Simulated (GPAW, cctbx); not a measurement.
# CdTe with a Cd vacancy: what bonding does to one electron reflection, worked out

CdTe with a Cd vacancy, F-43m (no. 216), a = 12.9896 Å, b = 12.9896 Å, c = 12.9896 Å, α = 90.00°, β = 90.00°, γ = 90.00°.

```csv
atom,mult.,x,y,z
Te1,16,0.1153,0.8847,0.8847
Te2,16,0.1260,0.1260,0.6260
Cd1,24,1/4,3/4,0.9893
Cd2,4,1/2,0,0
```

The cell is our own: CdTe with a Cd vacancy, neutral, in a cell of 15 atoms, repeated periodically, so this is a dense ordered array of defects; cell and atoms are relaxed.

A DFT run (GPAW, PBE, 450 eV, 3×3×3 k-points, Fermi–Dirac width 0.1 eV, spin-polarised) gives the static X-ray structure factor of 040 as 254.765 e for the conventional cell; superposed free atoms give 250.935 e. **Problem.** Find the Fourier component V of the crystal potential and the two-beam extinction distance at 120 kV in both cases.

## Step 1: Geometry

The cell volume is Ω = 2191.74 Å³ and d(040) = 3.2474 Å, so g = 1/d = 0.3079 Å⁻¹.

## Step 2: The nuclei

Electrons feel nuclei as well as electrons, so the nuclear charges are summed with the same phases.

Phase sums Σ exp(2πi h·x), turned so that the total is real and positive: Te +31.517, Cd -27.712. Then F_Z = 52 × (+31.517) + 48 × (-27.712) = 308.72 e. The electron term has the same sign for this reflection.

## Step 3: Mott–Bethe

Poisson's equation, term by term, gives V = (e/4πε₀)(F_Z − F)/(πΩg²), with e/4πε₀ = 14.3996 V Å.

The prefactor is 14.3996 × 3.2474²/(π × 2191.74) = 0.02205 V per electron. Free atoms: (308.72 − 250.935) × 0.02205 = 1.274 V. Crystal: (308.72 − 254.765) × 0.02205 = 1.190 V. F changes by +1.53 % and V by -6.6 %: the same 3.83 e is measured against F_Z − F = 57.8 e in place of F = 250.9 e.

## Step 4: Extinction distance

In the two-beam case ξ = 1/(λU) with U = 2γm₀eV/h², that is ξ = 150.41 V Å²/(γλV).

At 120 kV, λ = 0.03349 Å and γ = 1.2348. Free atoms: ξ = 2854 Å. Crystal: ξ = 3056 Å. The thickness fringes go as sin²(πt/ξ), so the two patterns slip by a quarter of a period when t|1/ξ₁ − 1/ξ₀| = 1/4, at t ≈ 1076 nm, thicker than usual samples. Thermal motion, absorption and many-beam coupling, left out here, change a real pattern.

## Step 5: Answer

V(040) is 1.19 V against 1.27 V, and ξ is 3056 against 2854 Å. Limits: static atoms, two beams.

Measured cost of the runs behind these results (Cd7Te8), on shared hosts:

| program | run | level | atoms | k-mesh | cutoff | hardware | wall time |
| --- | --- | --- | --- | --- | --- | --- | --- |
| GPAW | relaxation | PBE, spin-polarised | 15 | 2×2×2 | 570 eV | 8 MPI ranks of Arm Neoverse V2 | 6.8 min |
| GPAW | SCF and density | PBE, spin-polarised | 15 | 3×3×3 | 450 eV | 8 MPI ranks of Arm Neoverse V2 | 48 s |
| cctbx | structure factors | – | – | – | – | 1 thread of Arm Neoverse V2 | 0.37 s |

Each time is that of one step. Some steps read the files of earlier runs, which need not all be listed here.

[Outputs are excerpts: Python notices, other lines and further rows are left out; steps that failed or that the build refused (PBEsol, TPSS) are not shown.]

[Logs are printed without paths, hosts, clocks, repeated set-up lines and the standing remarks that a program may print on its own settings, such as how far it seeks lower states.]
